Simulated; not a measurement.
# Ionisation potential and electron affinity of RuIBr (1T monolayer (Janus))

Aim: where the band edges of RuIBr (1T monolayer (Janus)) lie below the vacuum, level by level.

Main program and level: unnamed code; density functionals and G0W0, plane waves, PAW, Coulomb interaction cut off across the vacuum.

## (1) Starting point

The cell holds 3 atoms: 1 Ru, 1 Br and 1 I. Its edges and angles: a = 3.905 Å, b = 3.905 Å, c = 28.700 Å, α = 90.0°, β = 90.0°, γ = 120.0°. Vacuum lies along c.

The structure was relaxed with PBE. The runs that relaxed it are not among those shown. Spin-orbit coupling is left out unless a step names it. The default PAW set here is soft_2. Its files were made with PBE. The Coulomb interaction is cut off across the vacuum.

## (2) PBE, 6×6×1 mesh

The cheap functional maps the bands first; the places of the edges decide which points the dearer methods must see.

This step: DFT, PBE, plane waves, PAW.

File input.yaml:

```yaml
crystal:
  lattice:
    - [3.9048318682, 0.0, 0.0]
    - [-1.9524159341, 3.3816835953, 0.0]
    - [0.0, 0.0, 28.7]
  atoms:
    - { symbol: Ru, position: [0.0, 0.0, 0.4991747344] }
    - { symbol: Br, position: [0.3333333333, 0.6666666667, 0.547480583] }
    - { symbol: I, position: [0.6666666667, 0.3333333333, 0.452519417] }
  periodic: [true, true, false]
kpoints:
  mp_grid: { grid: [6, 6, 1] }
  band_path:
    path:
      - [0, 0, 0]
      - [0.5, 0, 0]
      - [0.3333333333333, 0.3333333333333, 0]
      - [0, 0, 0]
    npoints: 10
hamiltonian:
  xc: pbe
scf:
  occupations: { method: fermi_dirac, width: 0.02 }
  n_extra_bands: 5
output:
  eigenvalues: true
  write_density: true
  write_potential: true
  elf: true
  volumetric_format: npy
```

Started as:

```console
$ dft run input.yaml --threads 8 --pin off --max-ram 13824MiB --backend cpu --events-out ev --progress --plain --runs-dir out
```

Numbers of over 12 decimals in the logs are rounded to 6 here.

Log:

```text
scf.n_extra_bands = 5 over 20 filled bands (N_el = 40.0): the run solves 25 bands
Engine: dft, aarch64-unknown-linux-gnu
Pseudopotentials: kind: paw
Pseudopotential: Ru, paw, valence charge 16, recommended cutoff 420 eV (normal), Ru.paw
Pseudopotential: Br, paw, valence charge 7, recommended cutoff 420 eV (normal), Br.paw
Pseudopotential: I, paw, valence charge 17, recommended cutoff 420 eV (normal), I.paw
Functional definition: PBE
  parameter kappa = 0.804
  parameter beta = 0.066725
  exchange = pbe_x(kappa = kappa, mu = beta*pi^2/3)
  correlation = pbe_c(beta = beta)
Crystal: 3 atoms, lattice volume = 378.981 Å³
Basis set: ecut = 420 eV, 7487 PW (Γ)
Bands: 25, of which v1, the nominal top of the filled ones, is band 20 counted from 1 (19 counted from 0)
Symmetry: 6 space group operations
Space group: P3m1 (ITA 156), of the structure as read, at distance tolerance 7.2e-5 Å
k-points: 7 of 36 (time reversal used)
Non-local potential: Ru, projectors of the file, l = 0: 3, l = 1: 2, l = 2: 2, l = 3: 1
Non-local potential: Br, projectors of the file, l = 0: 2, l = 1: 2, l = 2: 2
Non-local potential: I, projectors of the file, l = 0: 2, l = 1: 2, l = 2: 2, l = 3: 2
PAW form: soft (Blöchl's): semilocal exchange-correlation on the pseudo side does not see the compensation charge
PAW one-centre angular grid: Ru, 590 points (default); XC on 64 Gauss nodes
PAW one-centre angular grid: Br, 110 points (default); XC on 64 Gauss nodes
PAW one-centre angular grid: I, 590 points (default); XC on 64 Gauss nodes
Initial density: superposition of atomic densities (neutral atoms: chi_scale 0, normalization atom), corrected by the library's trained network
Initial wavefunctions: pseudopotential atomic-orbital guess
Functional: x = pbe(κ = 0.804, μ = 0.219515), c = pbe(β = 0.066725)
SCF iter   1: F=—  HF=-16174.848214 eV  |F-HF|=—  |Δ(HF+E_count)|=         —  Δρ=1.74e-3  dr2=1.14e-2  ethr=1.77e-3  ⟨swp⟩=16.4  Hψ=1497  notcnv=0
preconditioner: auto → Resta (q_TF=auto, 1.876 Å⁻¹)  ε∞=2.0  [insulator: Δε(μ)=1.241 eV  Ē_g=8.828 eV  σ=0.020 eV  W_gap=1.00  n_scr=34 (ndim 8)  ℏωp=8.9 eV  f_vac=0.772  D(μ)=0.00/eV (n_scr^D=0)  ε∞_Penn≈2.0  vacuum switching on, ρ_ref=5.7e-3 e/Å³]
SCF iter   2: F=—  HF=-16174.849915 eV  |F-HF|=—  |Δ(HF+E_count)|=   1.70e-3  Δρ=1.02e-3  dr2=7.37e-3  ethr=2.86e-5  ⟨swp⟩=4.9  Hψ=533  notcnv=0  defer=7
SCF iter   3: F=—  HF=-16174.849125 eV  |F-HF|=—  |Δ(HF+E_count)|=   7.90e-4  Δρ=4.56e-4  dr2=6.41e-4  ethr=1.84e-5  ⟨swp⟩=2.9  Hψ=265  notcnv=0  defer=7
SCF iter   4: F=—  HF=-16174.849609 eV  |F-HF|=—  |Δ(HF+E_count)|=   4.84e-4  Δρ=1.67e-4  dr2=1.91e-4  ethr=1.60e-6  ⟨swp⟩=3.3  Hψ=319  notcnv=0  defer=7
SCF iter   5: F=—  HF=-16174.849698 eV  |F-HF|=—  |Δ(HF+E_count)|=   8.92e-5  Δρ=8.64e-5  dr2=4.07e-5  ethr=4.78e-7  ⟨swp⟩=3.0  Hψ=310  notcnv=0  defer=7
SCF iter   6: F=—  HF=-16174.849845 eV  |F-HF|=—  |Δ(HF+E_count)|=   1.47e-4  Δρ=3.19e-5  dr2=2.98e-6  ethr=1.02e-7  ⟨swp⟩=3.1  Hψ=347  notcnv=0  defer=7
SCF iter   7: F=—  HF=-16174.849855 eV  |F-HF|=—  |Δ(HF+E_count)|=   9.54e-6  Δρ=9.82e-6  dr2=4.18e-7  ethr=7.44e-9  ⟨swp⟩=3.3  Hψ=315  notcnv=0  defer=7
SCF iter   8: F=-16174.849856 eV  HF=-16174.849856 eV  |F-HF|=2.17e-8  |Δ(HF+E_count)|=   1.03e-6  Δρ=1.71e-6  dr2=1.15e-8  ethr=2.50e-10  ⟨swp⟩=15.1  Hψ=696  notcnv=0
SCF 1 converged in 8 iterations: F = -16174.849856 eV  dr2 = 1.15e-8
[...]
NSCF: frozen V_eff on 31 k-points
WARN: The output density's exchange-correlation potential varies sharply where the density is thin. Do not read a vacuum level from v_tot or v_xc, or from such a field of the output density. On a cell that repeats whose density bears no net charge and no dipole along the vacuum's axis use v_es (v_loc + v_h of the components); under efield.dipole_correction with no amplitude use v_es + v_field, which holds any externa [...]
SCF converged after 8 iterations
Free energy (F): -16174.849856 eV
Harris-Foulkes:  -16174.849856 eV  (|F-HF|=2.17e-8)
Internal energy: -16174.849856 eV  (E = F + TS)
E sigma→0 (E₀):  -16174.849856 eV
Fermi energy:    -4.145937 eV
--- Per-component energies (eV) ---
  E_band       = -1154.551312
  E_kinetic    = 838.728545
  E_local      = -68521.259446  (includes V_loc(G=0)·N_el)
  E_nonlocal   = 326.665181
  E_hartree    = 33661.922895
  E_xc         = -581.562228
  E_vxc        = -469.459337  (∫ρ·V_xc dr)
  E_paw        = -10526.058536  (= ΣΔE_a)
  E_vpaw       = -653.070166  (= ΣTr[D̂ρ^β])
  E_aug_tail   = -0.000180  (compensation charges beyond the density's cutoff)
  E_ewald      = 28626.713913
  E_smearing   = -0.000000  (= −TS)
  E_closure    = 0.000000  (closes the sum)
  Σ components = -16174.849856   (vs F -16174.849856, Δ=0.00e0)
--- Band table (eV; the first three rows and the last of 7) ---
  k-point 0: bands = [... 16 lower, -6.7586, -5.8625, -5.8625, -4.9676, -2.6725, -2.6725, -1.3232 (-1.3236°), -0.4472, ... 1 higher]
  k-point 1: bands = [... 16 lower, -6.8797, -5.6717, -5.3487, -4.7819, -3.4731, -2.9134, -0.7533 (-0.7546°), 0.0470, ... 1 higher]
  k-point 2: bands = [... 16 lower, -7.3021, -5.7085, -5.1770, -4.8981, -3.3956, -2.9728, -0.3141 (-0.3142°), 0.5729, ... 1 higher]
  k-point 6: bands = [... 16 lower, -8.2748, -5.5537, -5.0036, -4.9598, -3.5270, -3.2158, 0.9055, 1.4495, ... 1 higher]
  ° read free of the cell's end (the report's vacuum.weakly_bound_levels)
```

The job ended after 3.8 s (8 threads of Arm Neoverse V1, shared host; peak memory 0.81 GiB; 24 s of CPU time).

This step gave:

* filled bands: 20
* gap: 1.147 eV
* valence top at: k = (0.200, 0.000, 0.000)
* conduction bottom at: k = (0.250, 0.000, 0.000)
* least direct gap: 1.165 eV
* cell height: 28.70 Å
* thickness between outer atoms: 2.725 Å
* ionisation potential (top face): 5.182 eV
* electron affinity (top face): 4.034 eV

The gap is indirect, with the least direct gap 0.018 eV higher.

Table of planar mean of the electrostatic potential energy by height above the sheet's middle:

| height above the sheet's middle (Å) | planar mean of the electrostatic potential energy (eV) |
| --- | --- |
| -8 | -0.415 |
| -7 | -0.415 |
| -6 | -0.415 |
| -5 | -0.417 |
| -4 | -0.447 |
| -3 | -0.936 |
| -2 | -7.10 |
| -1 | -9.51 |
| 0 | -17.0 |
| 1 | -12.3 |
| 2 | -5.68 |
| 3 | 0.168 |
| 4 | 0.403 |
| 5 | 0.414 |
| 6 | 0.415 |
| 7 | 0.415 |
| 8 | 0.415 |

## (3) r2SCAN, 6×6×1 mesh

r2SCAN sits between gradient functionals and hybrids in what it does to gaps, at little more than semilocal cost.

This step: DFT, r2SCAN, plane waves, PAW.

input.yaml, the sections that differ from step 2:

```yaml
kpoints:
  mp_grid: { grid: [6, 6, 1] }
  band_path:
    path:
      - [0.0, 0.0, 0.0]
      - [0.5, 0.0, 0.0]
      - [0.3333333333, 0.3333333333, 0.0]
      - [0.2, 0.0, 0.0]
      - [0.25, 0.0, 0.0]
    npoints: 1
hamiltonian:
  xc: r2scan
scf:
  occupations: { method: fixed }
  n_extra_bands: 5
# crystal, output: as in step 2
```

Log:

```text
[...]
Crystal: 3 atoms, lattice volume = 378.981 Å³
Basis set: ecut = 500 eV, 9615 PW (Γ), exchange–correlation on 120×120×864 points (64 copies of the dense FFT grid, shifted against one another)
Bands: 25, of which v1, the nominal top of the filled ones, is band 20 counted from 1 (19 counted from 0)
Symmetry: 6 space group operations
[...]
k-points: 7 of 36 (time reversal used)
[...]
SCF iter   1: F=—  HF=-16211.977695 eV  |F-HF|=—  |Δ(HF+E_count)|=         —  Δρ=4.47e-3  dr2=6.88e-2  dr2_τ=1.12e-1  ethr=1.77e-3  ⟨swp⟩=7.7  Hψ=985  notcnv=0  defer=21
[...]
SCF iter   9: F=-16212.031338 eV  HF=-16212.031338 eV  |F-HF|=1.03e-8  |Δ(HF+E_count)|=   2.45e-7  Δρ=1.12e-6  dr2=6.83e-9  dr2_τ=1.82e-10  ethr=2.50e-10  ⟨swp⟩=22.4  Hψ=1217  notcnv=0
SCF 1 converged in 9 iterations: F = -16212.031338 eV  dr2 = 6.83e-9
[...]
NSCF: frozen V_eff on 5 k-points
[...]
SCF converged after 9 iterations
Free energy (F): -16212.031338 eV
[...]
Internal energy: -16212.031338 eV  (E = F + TS)
E sigma→0 (E₀):  -16212.031338 eV
Fermi energy:    -5.138043 eV
[...]
--- Band table (eV; the first three rows and the last of 7) ---
  k-point 0: bands = [... 16 lower, -7.1196, -6.2205, -6.2205, -5.3033, -2.6889, -2.6889, -0.8833 (-0.8853°), -0.1329, ... 1 higher]
  k-point 1: bands = [... 16 lower, -7.2301, -6.0144, -5.7254, -5.1380, -3.4449, -2.9128, -0.3244 (-0.3324°), 0.4166, ... 1 higher]
  k-point 2: bands = [... 16 lower, -7.6616, -6.0299, -5.5778, -5.2830, -3.3551, -2.9640, -0.0176 (-0.0176°), 0.9268, ... 1 higher]
  k-point 6: bands = [... 16 lower, -8.6226, -5.9586, -5.3866, -5.3540, -3.5098, -3.1616, 1.1545, 1.8087, ... 1 higher]
  ° read free of the cell's end (the report's vacuum.weakly_bound_levels)
```

It took 4.8 s on 8 threads; peak memory 1.4 GiB.

This step gave:

* gap: 1.548 eV
* valence top at: k = (0.200, 0.000, 0.000)
* conduction bottom at: k = (0.250, 0.000, 0.000)
* least direct gap: 1.573 eV
* cell height: 28.70 Å
* thickness between outer atoms: 2.725 Å
* ionisation potential (top face): 5.555 eV
* electron affinity (top face): 4.008 eV

The gap stands +0.40 eV against PBE.

## (4) HSE06, 3×3×1 mesh

HSE06 mixes in a quarter of exact exchange at short range. Exchange couples all pairs of k points, which makes a full band path dear, so levels are read on the mesh and at chosen points.

This step: DFT, HSE06, plane waves, PAW.

Edit input.yaml of step 3 so:

```diff
@@ -11,3 +11,3 @@
 kpoints:
-  mp_grid: { grid: [6, 6, 1] }
+  mp_grid: { grid: [3, 3, 1] }
   band_path:
@@ -21,3 +21,3 @@
 hamiltonian:
-  xc: r2scan
+  xc: hse06
 scf:
@@ -25,2 +25,3 @@
   n_extra_bands: 5
+  convergence: { dr2_threshold: 1.0e-10 }
 output:
```

Log:

```text
[...]
exact exchange: scf.exx.singularity resolves to wigner_seitz, which cuts the screened interaction at the faces of the exchange supercell's Wigner-Seitz cell, so that each pair interacts once, at the shortest of its separations (the periodic images that this leaves out come, for a point-like exchange hole, to about 0.001 eV on a filled level). The cut falls within the interaction's reach, and what an exchange supercel [...]
[...]
Internal energy: -16183.852361 eV  (E = F + TS)
E sigma→0 (E₀):  -16183.852361 eV
Fermi energy:    -6.069123 eV
[...]
--- Band table (eV) ---
  k-point 0: bands = [... 16 lower, -7.4602, -7.0094, -7.0094, -6.0691, -2.2356, -2.2356, -1.0642, -0.2666, ... 1 higher]
  k-point 1: bands = [... 16 lower, -8.0797, -6.7646, -6.3857, -6.0734, -2.9049, -2.4668, -0.0098, 0.8231, ... 1 higher]
  k-point 2: bands = [... 16 lower, -9.0474, -6.8733, -6.1726, -6.1572, -3.0505, -2.6342, 1.3257, 1.8284, ... 1 higher]
  the weakly bound empty levels are not read free of the cell's end (exact_exchange)
[key lines of the parts left out:]
Free energy (F): -16183.852361 eV
```

The job ended after 33 s (8 threads; peak memory 1.2 GiB; 3.6 min of CPU time).

Numbers from this step:

| Property | Result |
| --- | --- |
| gap | 2.677 eV |
| valence top at | k = (0.200, 0.000, 0.000) |
| conduction bottom at | k = (0.250, 0.000, 0.000) |
| least direct gap | 2.687 eV |
| ionisation potential (top face) | 6.243 eV |
| electron affinity (top face) | 3.567 eV |

The gap stands +1.53 eV against PBE.

## (5) PBE0, 3×3×1 mesh

PBE0 keeps its quarter of exact exchange at all distances, which suits crystals with ε∞ near 4 best.

This step: DFT, PBE0, plane waves, PAW.

Edit input.yaml of step 4 so:

```diff
@@ -21,3 +21,3 @@
 hamiltonian:
-  xc: hse06
+  xc: pbe0
 scf:
@@ -25,3 +25,2 @@
   n_extra_bands: 5
-  convergence: { dr2_threshold: 1.0e-10 }
 output:
```

Log:

```text
[...]
Crystal: 3 atoms, lattice volume = 378.981 Å³
Basis set: ecut = 420 eV, 7487 PW (Γ)
Bands: 25, of which v1, the nominal top of the filled ones, is band 20 counted from 1 (19 counted from 0)
Symmetry: 6 space group operations
[...]
k-points: 3 of 9 (time reversal used)
[...]
SCF iter   1: F=—  HF=-16174.870122 eV  |F-HF|=—  |Δ(HF+E_count)|=         —  Δρ=2.10e-3  dr2=9.51e-3  ethr=1.77e-3  ⟨swp⟩=16.0  Hψ=412  notcnv=0
[...]
Internal energy: -16182.397404 eV  (E = F + TS)
E sigma→0 (E₀):  -16182.397404 eV
Fermi energy:    -6.475862 eV
[...]
--- Band table (eV) ---
  k-point 0: bands = [... 16 lower, -7.8326, -7.4187, -7.4187, -6.4759, -1.8721, -1.8721, -0.7911, -0.0655, ... 1 higher]
  k-point 1: bands = [... 16 lower, -8.4619, -7.1726, -6.7950, -6.4810, -2.5368, -2.0959, 0.3207, 1.0658, ... 1 higher]
  k-point 2: bands = [... 16 lower, -9.4474, -7.2942, -6.5814, -6.5669, -2.6810, -2.2567, 1.6897, 2.1833, ... 1 higher]
  the weakly bound empty levels are not read free of the cell's end (exact_exchange)
[key lines of the parts left out:]
Free energy (F): -16182.397404 eV
```

The job ended after 34 s (8 threads; peak memory 1.2 GiB; 3.6 min of CPU time).

Numbers from this step:

```
gap                             : 3.388 eV
valence top at                  : k = (0.200, 0.000, 0.000)
conduction bottom at            : k = (0.200, 0.000, 0.000)
least direct gap                : 3.388 eV
ionisation potential (top face) : 6.627 eV
electron affinity (top face)    : 3.239 eV
```

The gap stands +2.24 eV against PBE.

## (6) G0W0@PBE, 102 bands, 6×6×1 mesh

G0W0 replaces the xc potential by the self-energy, built once from these orbitals. Only a window of levels is corrected, while the sums run over the empty bands that the input names.

This step: G0W0 on PBE, plane waves, PAW.

File input.yaml:

```yaml
crystal:
  lattice:
    - [3.9048318682, 0.0, 0.0]
    - [-1.9524159341, 3.3816835953, 0.0]
    - [0.0, 0.0, 28.7]
  atoms:
    - { symbol: Ru, position: [0.0, 0.0, 0.4991747344] }
    - { symbol: Br, position: [0.3333333333, 0.6666666667, 0.547480583] }
    - { symbol: I, position: [0.6666666667, 0.3333333333, 0.452519417] }
  periodic: [true, true, false]
kpoints:
  mp_grid: { grid: [6, 6, 1] }
hamiltonian:
  xc: pbe
scf:
  occupations: { method: fixed }
gw:
  n_empty_bands: 82
  ecut_chi: 21.0
  qp_bands: [v2, c2]
  qp_kpoints: band_edges
  screening: { model: contour_deformation }
```

Log:

```text
[...]
Crystal: 3 atoms, lattice volume = 378.981 Å³
Basis set: ecut = 420 eV, 7487 PW (Γ)
Bands: 24, of which v1, the nominal top of the filled ones, is band 20 counted from 1 (19 counted from 0)
Symmetry: 6 space group operations
[...]
k-points: 7 of 36 (time reversal used)
[...]
5    22     -3.0451   -16.9302    -3.9818   -22.2400  0.6715    -1.4523    -1.7170  root ?
     6    19     -5.0036   -26.2525     3.9562   -22.5979  0.6672    -4.7074    -4.7020  root
     6    20     -4.9597   -26.3792     4.1636   -22.4719  0.6671    -4.7074    -4.7034  root
     6    21     -3.5269   -16.2128    -3.5339   -21.0555  0.6932    -2.0039    -2.2180  root ?
     6    22     -3.2158   -16.4677    -3.9412   -21.7623  0.6824    -1.6050    -1.8624  root ?
[key lines of the parts left out:]
SCF converged after 8 iterations
Free energy (F): -16174.849856 eV
Fermi energy:    -4.781830 eV
```

Wall time 14 s (8 threads); peak memory 1.5 GiB.

This step gave:

```yaml
bands_summed: 102
plane_waves_in_the_screening_matrix: 99
g0w0_gap_on_the_mesh: 2.265 eV
k_of_the_valence_top: 0, 0.1667, 0
k_of_the_conduction_bottom: 0, 0.1667, 0
starting_gap_on_the_mesh: 1.255 eV
least_direct_g0w0_gap_on_the_computed_points: 2.265 eV
```

The gap on the mesh goes from 1.25 eV to 2.26 eV, a correction of +1.01 eV, though a band edge has moved to another state. The program marks an edge row as in doubt. The start differs from the 1.15 eV found before because this mesh misses an edge.

(Part 1 of 2 ends here.)

[Paths, hosts, dates, memory and timing lines, banners, echoed tables and standing remarks are left out of the program output.]

[Logs are printed without paths, hosts, clocks, repeated set-up lines and the standing remarks that a program may print on its own settings, such as how far it seeks lower states.]

[Runs of the session that timed out or met a known fault of the program may be left out.]

[Cells called generated may have been cut or substituted from an entry of the Crystallography Open Database or the Materials Project.]

[Hosts, paths, dates, database ids (printed as entryN), source tags and the programs' standing remarks are cut or masked in the printed files.]
